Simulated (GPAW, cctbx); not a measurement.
# Bonding in Cr3GaN as X-rays see it

Aim: compute the bonding part of the density of Cr3GaN, find which reflections carry it, and see how it biases an ordinary refinement.

The structure was built from the perovskite structure type, with a starting volume within about 10 % of a database entry's, and then relaxed; it need not be the stable form. All numbers below are calculated.

### 1. Relax the structure

The density hangs on the geometry, so cell and atoms are relaxed first, with the symmetry held. The cutoff is set higher than for the density because stress converges slowly with plane waves.

Settings: GPAW 26.7.0, PBE, 900 eV, 5×5×5 k-points, Fermi–Dirac width 0.1 eV, spin-polarised, BFGS to 0.03 eV/Å.

```text
cell
1.0
     3.835950334    0.000000000    0.000000000
     0.000000000    3.835950334    0.000000000
     0.000000000    0.000000000    3.835950334
Ga N Cr
1 1 3
Direct
0.000000000 0.000000000 0.000000000
0.500000000 0.500000000 0.500000000
0.000000000 0.500000000 0.500000000
0.500000000 0.000000000 0.500000000
0.500000000 0.500000000 0.000000000
```

```console
$ OMP_NUM_THREADS=1 mpirun -n 4 gpaw python run.py > gpaw.log
```

```text
BFGS:    0      -40.831777        0.026321
cell  3.8360 3.8360 3.8360  90.00 90.00 90.00
volume 56.444 A^3, largest force 0.000 eV/A, largest stress 0.37 GPa
```

The starting cell already met the threshold. After 0 steps the volume has changed by 0.0 % and the energy by 0.000 eV; the largest stress left is 0.37 GPa. It took 27 s on 4 cores of Arm Neoverse V1 (shared host), peak memory 0.88 GiB.

Relaxed structure: Pm-3m (no. 221), a = 3.8360 Å, b = 3.8360 Å, c = 3.8360 Å, α = 90.00°, β = 90.00°, γ = 90.00°.

```
atom  mult.    x    y    z
 Ga1      1    0    0    0
 Cr1      3    0  1/2  1/2
  N1      1  1/2  1/2  1/2
```

### 2. The all-electron density

X-rays see the whole electron density, so the PAW density is rebuilt with its core regions. Subtracting spherical free atoms from the same code cancels the cores and leaves the deformation density Δρ, the part due to bonding.

Settings: PBE, 550 eV, 6×6×6 k-points, Fermi–Dirac width 0.1 eV, spin-polarised; primitive cell of 5 atoms.

```console
$ OMP_NUM_THREADS=1 mpirun -n 4 gpaw python run.py > gpaw.log
```

```text
|iter:   1|       0s |  -40.945505 | +0.13 |       |  +8.9790|
|iter:   2|       1s |  -40.537201 | -1.41 | -0.69 |  +8.8317|
|iter:   3|       2s |  -39.835942 | -0.67 | -0.73 |  +7.1766|
...
|iter:  17|      16s |  -40.296267c| -6.09 | -3.63 |  +0.0015|
|iter:  18|      17s |  -40.296272c| -6.75 | -4.42c|  -0.0005|
|iter:  19|      18s |  -40.296270c| -7.43c| -4.68c|  +0.0000|
```

```text
grid (42, 42, 42)  electrons 110.000  moved by bonding 1.297 e
deformation density beyond 0.5 A of the nuclei: max 0.168, min -0.450 e/A^3
atom        x       y       z   Voronoi charge  moment
Ga1    0.0000  0.0000  0.0000     -0.033      -0.00
Cr2    0.0000  0.5000  0.5000      0.191       0.00
Cr3    0.5000  0.0000  0.5000      0.191       0.00
Cr4    0.5000  0.5000  0.0000      0.191       0.00
N 5    0.5000  0.5000  0.5000     -0.541      -0.00
mean inner potential of superposed free atoms 25.793 V
total magnetic moment 0.000 muB
```

Deformation density in a plane through the shortest contact of the Cr atom at the origin, in 0.01 e/Å³ (clipped at ±99); x from -1.6 to 3.5 Å, y from 2.4 down to -2.4 Å:

```text
  3   2  -2  -7   .   .  -6  -4   1   2   3   3   2  -1  -6   .
  3   3   2  -2  -6  -6  -4   0   3   3   3   3   3   2  -1  -5
  3   4   4   3   1   1   2   3   4   3   4   3   3   4   3   2
  3   3   3   3   1   1   2   3   3   3   4   3   3   4   3   2
  9   6   2  -3  -9 -11  -5   0   4   8  10  10   7   3  -1  -7
 15  10   1 -11 -34   . -15  -5   8  13   .  15  11   4  -9 -23
  .  13   2 -21   .   .   .  -7  10   .   .   .  16   6 -15   .
 15  10   1 -11 -34   . -15  -5   8  13   .  15  11   4  -9 -23
  9   6   2  -3  -9 -11  -5   0   4   8  10  10   7   3  -1  -7
  3   3   3   3   1   1   2   3   3   3   4   3   3   4   3   2
  3   4   4   3   1   1   2   3   4   3   4   3   3   4   3   2
  3   3   2  -2  -6  -6  -4   0   3   3   3   3   3   2  -1  -5
  3   2  -2  -7   .   .  -6  -4   1   2   3   3   2  -1  -6   .
```

Atoms in or within 0.15 Å of the plane: Cr (0.0, 0.0), N (1.9, 0.0) Å. Dots mark points within about 0.45 Å of a nucleus; large values next to them are atomic features.

N gains most (-0.54 e) and Cr loses most (+0.19 e), as electronegativity suggests. Such charges fall far short of formal ones, since overlapping free atoms already put density on their neighbours. Along the shortest contact from the Cr atom at the map's origin, Cr–N at 1.92 Å, Δρ is +0.04 e/Å³ at the midpoint; the highest value on the line, +0.17, lies at the edge of the range, 0.5 Å from N, and is an atomic rather than a bond feature: little sits at the middle, as in a polar contact, whose build-up shifts to the more electronegative atom. At the midpoints of other shortest contacts it is +0.02 (Ga–Cr, 2.71 Å), +0.03 (Cr–Cr, 2.71 Å) and +0.04 (Ga–N, 3.32 Å) e/Å³. Point values carry grid noise of about 0.01 e/Å³. The moments given at the start die out. The run needed 19 iterations, 25 s.

### 3. Structure factors

The Fourier components of Δρ, added to those of the free atoms, give the static X-ray structure factors; the Mott–Bethe relation turns them into the Fourier components V of the potential that fast electrons feel.

```text
static structure factors of the conventional cell: F in electrons, V (Mott-Bethe) in volts
   h  k  l      d  |F| table  |F| free   |F| DFT   change   |V| free  |V| DFT  change %
   0  1  0  3.8360     1.093     1.229     1.116   -0.113     1.469    1.334     -9.2
   0  1  1  2.7125    11.494    11.581    11.935    0.355     1.445    1.234    -14.7
   1  1  1  2.2147    71.994    71.639    70.612   -1.026     9.703   10.112      4.2
   0  2  0  1.9180    75.131    74.818    74.272   -0.546    10.510   10.673      1.6
   0  2  1  1.7155     3.246     3.179     3.257    0.078     0.760    0.778      2.4
   1  2  1  1.5660     9.495     9.411     9.588    0.177     0.914    0.879     -3.9
   0  2  2  1.3562    60.887    60.831    60.673   -0.158     7.344    7.367      0.3
   1  2  2  1.2787     3.644     3.548     3.607    0.059     0.471    0.479      1.7
   0  3  0  1.2787     3.644     3.548     3.543   -0.005     0.471    0.470     -0.1
   0  3  1  1.2130     8.275     8.198     8.220    0.022     0.693    0.691     -0.4
   1  3  1  1.1566    49.564    49.576    49.594    0.018     5.043    5.041     -0.0
   2  2  2  1.1074    52.136    52.187    52.095   -0.092     5.757    5.766      0.2
   0  3  2  1.0639     3.449     3.359     3.467    0.108     0.309    0.319      3.2
   1  3  2  1.0252     7.320     7.257     7.319    0.062     0.576    0.570     -0.9
```

The largest X-ray change is -1.03 e on 111, 1.4 % of |F|. For electrons V goes as (Z − F)/g², so a change of F counts against Z − F, which is small at low angle and wherever the atoms' terms cancel: |V| of 011 moves by -14.7 % (1.45 to 1.23 V) against +3.1 % in |F|. The last three rows change by 0.11 e or less, against 1.03 e at the top: the effect is concentrated at low angle. The tabulated Hartree–Fock atoms differ from the free DFT atoms by up to 0.36 e, so the choice of reference atom matters too.

### 4. Which functional?

The same geometry is run with other functionals, to see whether the bonding signal is larger than the spread between approximations. Free atoms are LDA for LDA and PBE otherwise; meta-GGAs and hybrids keep PBE cores. Any other changed setting is in the row's label.

| run | ΔF 111 (e) | ΔF 020 (e) | ΔF 011 (e) | q(N) (e) | moved (e) | time |
| --- | --- | --- | --- | --- | --- | --- |
| PBE | -1.026 | -0.546 | +0.355 | -0.541 | 1.297 | 25 s |
| LDA | -1.006 | -0.547 | +0.358 | -0.538 | 1.276 | 30 s |
| r2SCAN | -0.962 | -0.431 | +0.357 | -0.572 | 1.218 | 53 s |
| PBE 1×1×1 (unsound) | -1.009 | -0.514 | +0.345 | -0.753 | 1.454 | 8.2 s |

At the base's settings ΔF(111) spans -1.026 to -0.962 e, a spread of 6 % of the PBE value; over the three listed reflections the spread is at most 21 %, so sign and size hold across the functionals. The magnetic state differs between the runs (cell moments PBE 0.00, LDA 0.00, r2SCAN 6.31 μB), and that enters the spread. The run marked unsound (k-mesh far too coarse) misses ΔF(111) by 0.017 e. Times are from shared hosts.

### 5. What a spherical-atom refinement makes of it

Routine crystallography fits spherical atoms. To see the bias, intensities are simulated from tabulated atoms plus the DFT change ΔF, so that bonding alone can misfit (3742 reflections of the full sphere, merged to the counts below, to 0.4 Å, 1.5 % proportional noise plus counting noise, assumed isotropic U as listed, Δρ smeared by the mean U) and refined with cctbx over different ranges.

```csv
range,data,R1,GooF,U Ga1 (true 0.0031),U Cr1 (true 0.0034),U N1 (true 0.0048),largest shift (Å),"Δρ max, min (e/Å³)"
all data,128,0.0055,1.54,0.0031,0.0034,0.0049,0.0000,"0.30, -0.52"
"low resolution, d > 0.84",21,0.0059,2.28,0.0031,0.0036,0.0056,0.0000,"0.17, -0.21"
"high order, d < 0.75",100,0.0048,1.31,0.0031,0.0034,0.0049,0.0000,"0.20, -0.32"
"occupancies free, d > 0.7",33,0.0048,1.67,0.0031,0.0033,0.0058,0.0000,"0.12, -0.16"
```

With all data GooF is 1.54, so the misfit of spherical atoms stands above the noise; the top residual peak lies 0.55 Å from N and 1.66 Å from Cr. No U is off by more than 3 s.u. at low resolution. Symmetry fixes every coordinate, so the shifts are zero by construction. With Ga1 held at 1 and the scale free, the other occupancies refine to Cr1 0.993(0.002) and N1 1.026(0.010), on sites that are all full: they absorb part of the misfit, and only ratios to the fixed site mean anything.

### 6. Answer

Bonding moves 1.30 e in the primitive cell of Cr3GaN and changes the structure factors of the conventional cell in the table above by at most 1.03 e (111, 1.4 %), and among reflections above 2 % of the strongest by up to 3.2 % (032). The shortest bond, Cr–N, has Δρ = +0.04 e/Å³ at its midpoint, low for a shared bond; with the charge transfer this is a polar contact. At the base's settings ΔF(111) spans -1.026 to -0.962 e, a spread of 6 % of the PBE value; over the three listed reflections the spread is at most 21 %, so sign and size hold across the functionals. With all data GooF is 1.54, so the misfit of spherical atoms stands above the noise. Limits: static density, frozen cores, no spin–orbit coupling; no Hubbard U on Cr.

[Outputs are excerpts: Python notices, other lines and further rows are left out; steps that failed or that the build refused (PBEsol, TPSS) are not shown.]

[Logs are printed without paths, hosts, clocks, repeated set-up lines and the standing remarks that a program may print on its own settings, such as how far it seeks lower states.]
